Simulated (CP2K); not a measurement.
# Core excitations of allylamine, part 2 of 3

Wanted: line positions and strengths at the C K edge of allylamine.

CP2K 2026.2; core excitations of allylamine by linear-response TDDFT with core-valence separation.

So far. Step 2 (Geometry): The optimisation converged. Bond lengths (Å): C1–C2 1.337, C2–C3 1.501, C3–N4 1.475, C–H 1.090 to 1.107, N–H 1.021.

## 4. GW2X correction, C K edge

Level of this step: core excitations by linear-response TDDFT with core-valence separation, all-electron GAPW, PBEh(45%), GW2X correction of the core level (CP2K).

Changed: GW2X switched on. The orbitals of the earlier run with this functional and basis are copied in, so most of the SCF is skipped.

The input, run.inp:

```
&GLOBAL
  PROJECT mol
  RUN_TYPE ENERGY
  PRINT_LEVEL LOW
  PREFERRED_DIAG_LIBRARY SCALAPACK
&END GLOBAL
&FORCE_EVAL
  &DFT
    BASIS_SET_FILE_NAME EMSL_BASIS_SETS
    POTENTIAL_FILE_NAME POTENTIAL
    AUTO_BASIS RI_XAS MEDIUM
    CHARGE 0
    &MGRID
      CUTOFF 300
      REL_CUTOFF 50
      NGRIDS 5
    &END MGRID
    &QS
      METHOD GAPW
    &END QS
    &POISSON
      PERIODIC NONE
      PSOLVER WAVELET
    &END POISSON
    &SCF
      SCF_GUESS RESTART
      EPS_SCF 1.0E-07
      MAX_SCF 60
    &END SCF
    &XC
      &XC_FUNCTIONAL
        &HYB_GGA_XC_PBEH
          _BETA 0.45
        &END HYB_GGA_XC_PBEH
      &END XC_FUNCTIONAL
      &HF
        FRACTION 0.45
        &MEMORY
          MAX_MEMORY 3600
        &END MEMORY
      &END HF
    &END XC
    &XAS_TDP
      &DONOR_STATES
        DEFINE_EXCITED BY_INDEX
        ATOM_LIST 1 2 3
        STATE_TYPES 1s 1s 1s
        N_SEARCH 4
        LOCALIZE
      &END DONOR_STATES
      TAMM_DANCOFF T
      N_EXCITED 30
      GRID C 150 200
      &KERNEL
        RI_REGION 3
        &XC_FUNCTIONAL
          &HYB_GGA_XC_PBEH
            _BETA 0.45
          &END HYB_GGA_XC_PBEH
        &END XC_FUNCTIONAL
        &EXACT_EXCHANGE
          FRACTION 0.45
        &END EXACT_EXCHANGE
      &END KERNEL
      &GW2X
      &END GW2X
    &END XAS_TDP
    &LOCALIZE
    &END LOCALIZE
  &END DFT
  &SUBSYS
    &CELL
      ABC 14 14 14
      PERIODIC NONE
    &END CELL
    &TOPOLOGY
      &CENTER_COORDINATES
      &END CENTER_COORDINATES
    &END TOPOLOGY
    &COORD
      C     1.823532   -0.021325    0.168867
      C     0.633843    0.576000    0.048100
      C    -0.593543   -0.075229   -0.520245
      N    -1.705245    0.012508    0.445089
      H     1.974989   -1.054181   -0.152647
      H     2.685424    0.499478    0.585961
      H     0.498900    1.605815    0.391275
      H    -0.907321    0.476811   -1.421843
      H    -0.345911   -1.104242   -0.844066
      H    -1.500274   -0.560081    1.266004
      H    -2.564394   -0.355552    0.033505
    &END COORD
    &KIND C
      BASIS_SET aug-cc-pVDZ
      POTENTIAL ALL
    &END KIND
    &KIND N
      BASIS_SET aug-cc-pVDZ
      POTENTIAL ALL
    &END KIND
    &KIND H
      BASIS_SET aug-cc-pVDZ
      POTENTIAL ALL
    &END KIND
  &END SUBSYS
&END FORCE_EVAL
```

Run with:

```console
$ OMP_NUM_THREADS=2 cp2k.psmp -i run.inp -o run.out
```

Numbers of over 12 decimals in the logs are rounded to 6 here.

What it wrote:

```text
 [... SCF ...]
 Total energy:                                              -173.084014
 [...]
  # Start of calculations for donor state of type 1s for atom   2 of kind C
    The following localized MO(s) have been associated with the donor state(s)
    based on the overlap with the components of a minimal STO basis:
                                             Spin   MO index     overlap(sum)
                                                1          3          0.98729
    The next best overlap for spin 1 is 0.00000 for MO with index    1
    Mulliken population analysis retricted to the associated MO(s) yields:
                                                  Spin  MO index     charge
                                                     1         3      0.987
    - GW2X correction for donor MO with spin  1 and MO index    3:
                             iteration                convergence (eV)
                                     1                       11.210787
                                     2                        1.872515
                                     3                        0.021515
                                     4                        0.000003
      Final GW2X shift for this donor MO (eV):   6.001156
    Calculations done:
    First singlet XAS excitation energy (eV):                287.082666
    Ionization potentials for XPS (GW2X):                    291.992568
  # Start of calculations for donor state of type 1s for atom   3 of kind C
    The following localized MO(s) have been associated with the donor state(s)
    based on the overlap with the components of a minimal STO basis:
                                             Spin   MO index     overlap(sum)
                                                1          2          0.98957
    The next best overlap for spin 1 is 0.00000 for MO with index    1
    Mulliken population analysis retricted to the associated MO(s) yields:
                                                  Spin  MO index     charge
                                                     1         2      0.989
    - GW2X correction for donor MO with spin  1 and MO index    2:
                             iteration                convergence (eV)
[...]
Final GW2X shift for this donor MO (eV):   6.232719
    Calculations done:
    First singlet XAS excitation energy (eV):                290.366376
    Ionization potentials for XPS (GW2X):                    292.829661
  # Computing the RI 3-center Exchange integrals for batch    2(/   2) of 1 atoms of kind: C
  # Start of calculations for donor state of type 1s for atom   1 of kind C
    The following localized MO(s) have been associated with the donor state(s)
    based on the overlap with the components of a minimal STO basis:
                                             Spin   MO index     overlap(sum)
                                                1          4          0.98812
    The next best overlap for spin 1 is 0.00000 for MO with index    1
    Mulliken population analysis retricted to the associated MO(s) yields:
                                                  Spin  MO index     charge
                                                     1         4      0.988
    - GW2X correction for donor MO with spin  1 and MO index    4:
                             iteration                convergence (eV)
[...]
3                        0.022018
                                     4                        0.000003
      Final GW2X shift for this donor MO (eV):   6.171303
    Calculations done:
    First singlet XAS excitation energy (eV):                287.189282
    Ionization potentials for XPS (GW2X):                    291.928894
  !===========================================================================!
  !     End of TDDFPT driven X-rays absorption spectroscopy calculations      !
  !===========================================================================!
 ENERGY| Total FORCE_EVAL ( QS ) energy [hartree]           -172.111246
```

It took 22 s on 2 threads of Arm Neoverse V2, shared host; peak memory 1.9 GiB; 37 s of CPU time.

The closing ENERGY line (-172.111 Ha) differs from the SCF total energy (-173.084 Ha); it is printed after the GW2X step and isn't used here.

Against PBEh(45%) in aug-cc-pVDZ, the leading lines move by +6.17 eV (C1, to 287.19), +6.00 eV (C2, to 287.08) and +6.24 eV (C3, to 290.37).

```tsv
atom	GW2X shift (eV)	core ionisation energy (eV)	leading line (eV)	term value (eV)
C1	6.17	291.93	287.19	4.74
C2	6.00	291.99	287.08	4.91
C3	6.23	292.83	290.37	2.46
```

## 5. Another functional, C K edge

Changed: functional from PBEh(45%) to PBE.

The input, run.inp:

```
&GLOBAL
  PROJECT mol
  RUN_TYPE ENERGY
  PRINT_LEVEL LOW
  PREFERRED_DIAG_LIBRARY SCALAPACK
&END GLOBAL
&FORCE_EVAL
  &DFT
    BASIS_SET_FILE_NAME EMSL_BASIS_SETS
    POTENTIAL_FILE_NAME POTENTIAL
    AUTO_BASIS RI_XAS MEDIUM
    CHARGE 0
    &MGRID
      CUTOFF 300
      REL_CUTOFF 50
      NGRIDS 5
    &END MGRID
    &QS
      METHOD GAPW
    &END QS
    &POISSON
      PERIODIC NONE
      PSOLVER WAVELET
    &END POISSON
    &SCF
      SCF_GUESS ATOMIC
      EPS_SCF 1.0E-07
      MAX_SCF 60
    &END SCF
    &XC
      &XC_FUNCTIONAL
        &PBE
        &END PBE
      &END XC_FUNCTIONAL
    &END XC
    &XAS_TDP
      &DONOR_STATES
        DEFINE_EXCITED BY_INDEX
        ATOM_LIST 1 2 3
        STATE_TYPES 1s 1s 1s
        N_SEARCH 4
        LOCALIZE
      &END DONOR_STATES
      TAMM_DANCOFF T
      N_EXCITED 30
      GRID C 150 200
      &KERNEL
        RI_REGION 3
        &XC_FUNCTIONAL
          &PBE
          &END PBE
        &END XC_FUNCTIONAL
      &END KERNEL
    &END XAS_TDP
    &LOCALIZE
    &END LOCALIZE
  &END DFT
  &SUBSYS
    &CELL
      ABC 14 14 14
      PERIODIC NONE
    &END CELL
    &TOPOLOGY
      &CENTER_COORDINATES
      &END CENTER_COORDINATES
    &END TOPOLOGY
    &COORD
      C     1.823532   -0.021325    0.168867
      C     0.633843    0.576000    0.048100
      C    -0.593543   -0.075229   -0.520245
      N    -1.705245    0.012508    0.445089
      H     1.974989   -1.054181   -0.152647
      H     2.685424    0.499478    0.585961
      H     0.498900    1.605815    0.391275
      H    -0.907321    0.476811   -1.421843
      H    -0.345911   -1.104242   -0.844066
      H    -1.500274   -0.560081    1.266004
      H    -2.564394   -0.355552    0.033505
    &END COORD
    &KIND C
      BASIS_SET aug-cc-pVDZ
      POTENTIAL ALL
    &END KIND
    &KIND N
      BASIS_SET aug-cc-pVDZ
      POTENTIAL ALL
    &END KIND
    &KIND H
      BASIS_SET aug-cc-pVDZ
      POTENTIAL ALL
    &END KIND
  &END SUBSYS
&END FORCE_EVAL
```

What it wrote:

```text
 [... SCF ...]
 Total energy:                                              -173.039655
 [...]
  # Start of calculations for donor state of type 1s for atom   2 of kind C
    The following localized MO(s) have been associated with the donor state(s)
    based on the overlap with the components of a minimal STO basis:
                                             Spin   MO index     overlap(sum)
                                                1          3          0.98123
[...]
Mulliken population analysis retricted to the associated MO(s) yields:
                                                  Spin  MO index     charge
                                                     1         4      0.983
    Calculations done:
    First singlet XAS excitation energy (eV):                268.274198
  !===========================================================================!
  !     End of TDDFPT driven X-rays absorption spectroscopy calculations      !
  !===========================================================================!
 ENERGY| Total FORCE_EVAL ( QS ) energy [hartree]           -173.039655
```

Wall time 48 s (2 threads); peak memory 1.4 GiB.

Against PBEh(45%) in aug-cc-pVDZ, the leading lines move by -12.75 eV (C1, to 268.27), -12.57 eV (C2, to 268.51) and -14.52 eV (C3, to 269.61); the strength of C1's goes from 0.0500 to 0.0168, so the two may not be the same state. The next line of C1 over the strength cut lies 0.29 eV higher, against 2.92.

## 6. Another basis, C K edge

Changed: basis from aug-cc-pVDZ to 6-31G*.

The input, run.inp:

```
&GLOBAL
  PROJECT mol
  RUN_TYPE ENERGY
  PRINT_LEVEL LOW
  PREFERRED_DIAG_LIBRARY SCALAPACK
&END GLOBAL
&FORCE_EVAL
  &DFT
    BASIS_SET_FILE_NAME EMSL_BASIS_SETS
    POTENTIAL_FILE_NAME POTENTIAL
    AUTO_BASIS RI_XAS MEDIUM
    CHARGE 0
    &MGRID
      CUTOFF 300
      REL_CUTOFF 50
      NGRIDS 5
    &END MGRID
    &QS
      METHOD GAPW
    &END QS
    &POISSON
      PERIODIC NONE
      PSOLVER WAVELET
    &END POISSON
    &SCF
      SCF_GUESS ATOMIC
      EPS_SCF 1.0E-07
      MAX_SCF 60
    &END SCF
    &XC
      &XC_FUNCTIONAL
        &HYB_GGA_XC_PBEH
          _BETA 0.45
        &END HYB_GGA_XC_PBEH
      &END XC_FUNCTIONAL
      &HF
        FRACTION 0.45
        &MEMORY
          MAX_MEMORY 3600
        &END MEMORY
      &END HF
    &END XC
    &XAS_TDP
      &DONOR_STATES
        DEFINE_EXCITED BY_INDEX
        ATOM_LIST 1 2 3
        STATE_TYPES 1s 1s 1s
        N_SEARCH 4
        LOCALIZE
      &END DONOR_STATES
      TAMM_DANCOFF T
      N_EXCITED 30
      GRID C 150 200
      &KERNEL
        RI_REGION 3
        &XC_FUNCTIONAL
          &HYB_GGA_XC_PBEH
            _BETA 0.45
          &END HYB_GGA_XC_PBEH
        &END XC_FUNCTIONAL
        &EXACT_EXCHANGE
          FRACTION 0.45
        &END EXACT_EXCHANGE
      &END KERNEL
    &END XAS_TDP
    &LOCALIZE
    &END LOCALIZE
  &END DFT
  &SUBSYS
    &CELL
      ABC 14 14 14
      PERIODIC NONE
    &END CELL
    &TOPOLOGY
      &CENTER_COORDINATES
      &END CENTER_COORDINATES
    &END TOPOLOGY
    &COORD
      C     1.823532   -0.021325    0.168867
      C     0.633843    0.576000    0.048100
      C    -0.593543   -0.075229   -0.520245
      N    -1.705245    0.012508    0.445089
      H     1.974989   -1.054181   -0.152647
      H     2.685424    0.499478    0.585961
      H     0.498900    1.605815    0.391275
      H    -0.907321    0.476811   -1.421843
      H    -0.345911   -1.104242   -0.844066
      H    -1.500274   -0.560081    1.266004
      H    -2.564394   -0.355552    0.033505
    &END COORD
    &KIND C
      BASIS_SET 6-31G*
      POTENTIAL ALL
    &END KIND
    &KIND N
      BASIS_SET 6-31G*
      POTENTIAL ALL
    &END KIND
    &KIND H
      BASIS_SET 6-31G*
      POTENTIAL ALL
    &END KIND
  &END SUBSYS
&END FORCE_EVAL
```

What it wrote:

```text
 [... SCF ...]
 Total energy:                                              -173.048862
 [...]
  # Start of calculations for donor state of type 1s for atom   2 of kind C
    The following localized MO(s) have been associated with the donor state(s)
    based on the overlap with the components of a minimal STO basis:
                                             Spin   MO index     overlap(sum)
                                                1          3          0.99794
[...]
Mulliken population analysis retricted to the associated MO(s) yields:
                                                  Spin  MO index     charge
                                                     1         4      0.999
    Calculations done:
    First singlet XAS excitation energy (eV):                281.003912
  !===========================================================================!
  !     End of TDDFPT driven X-rays absorption spectroscopy calculations      !
  !===========================================================================!
 ENERGY| Total FORCE_EVAL ( QS ) energy [hartree]           -173.048862
```

It took 36 s on 2 threads; peak memory 1.4 GiB; 53 s of CPU time.

Against PBEh(45%) in aug-cc-pVDZ, the leading lines move by -0.02 eV (C1, to 281.00) and +0.05 eV (C2, to 281.13). For C3 the rule picks another line of the list in the two runs, so no shift is given. The next line of C1 over the strength cut lies 4.63 eV higher, against 2.92.

```tsv
atom	energy (eV)	states	strength, one atom
C1 (bonded to C and 2 H)	281.00	1	0.0499
	285.63	2	0.0567
	288.45	1	0.0044
	289.65	1	0.0040
C2 (bonded to 2 C and H)	281.13	1	0.0536
	285.82	1	0.0303
	286.93	1	0.0027
	287.37	1	0.0093
C3 (bonded to C, N and 2 H)	284.41	1	0.0054
	286.00	1	0.0318
	286.41	1	0.0433
	287.12	1	0.0295
```

(Part 2 of 3 ends here.)

[Banner, clock and machine lines of the logs are left out without a mark of their own.]

[Logs are printed without paths, hosts, clocks, repeated set-up lines and the standing remarks that a program may print on its own settings, such as how far it seeks lower states.]

[Hosts, paths, dates, database ids (printed as entryN), source tags and the programs' standing remarks are cut or masked in the printed files.]
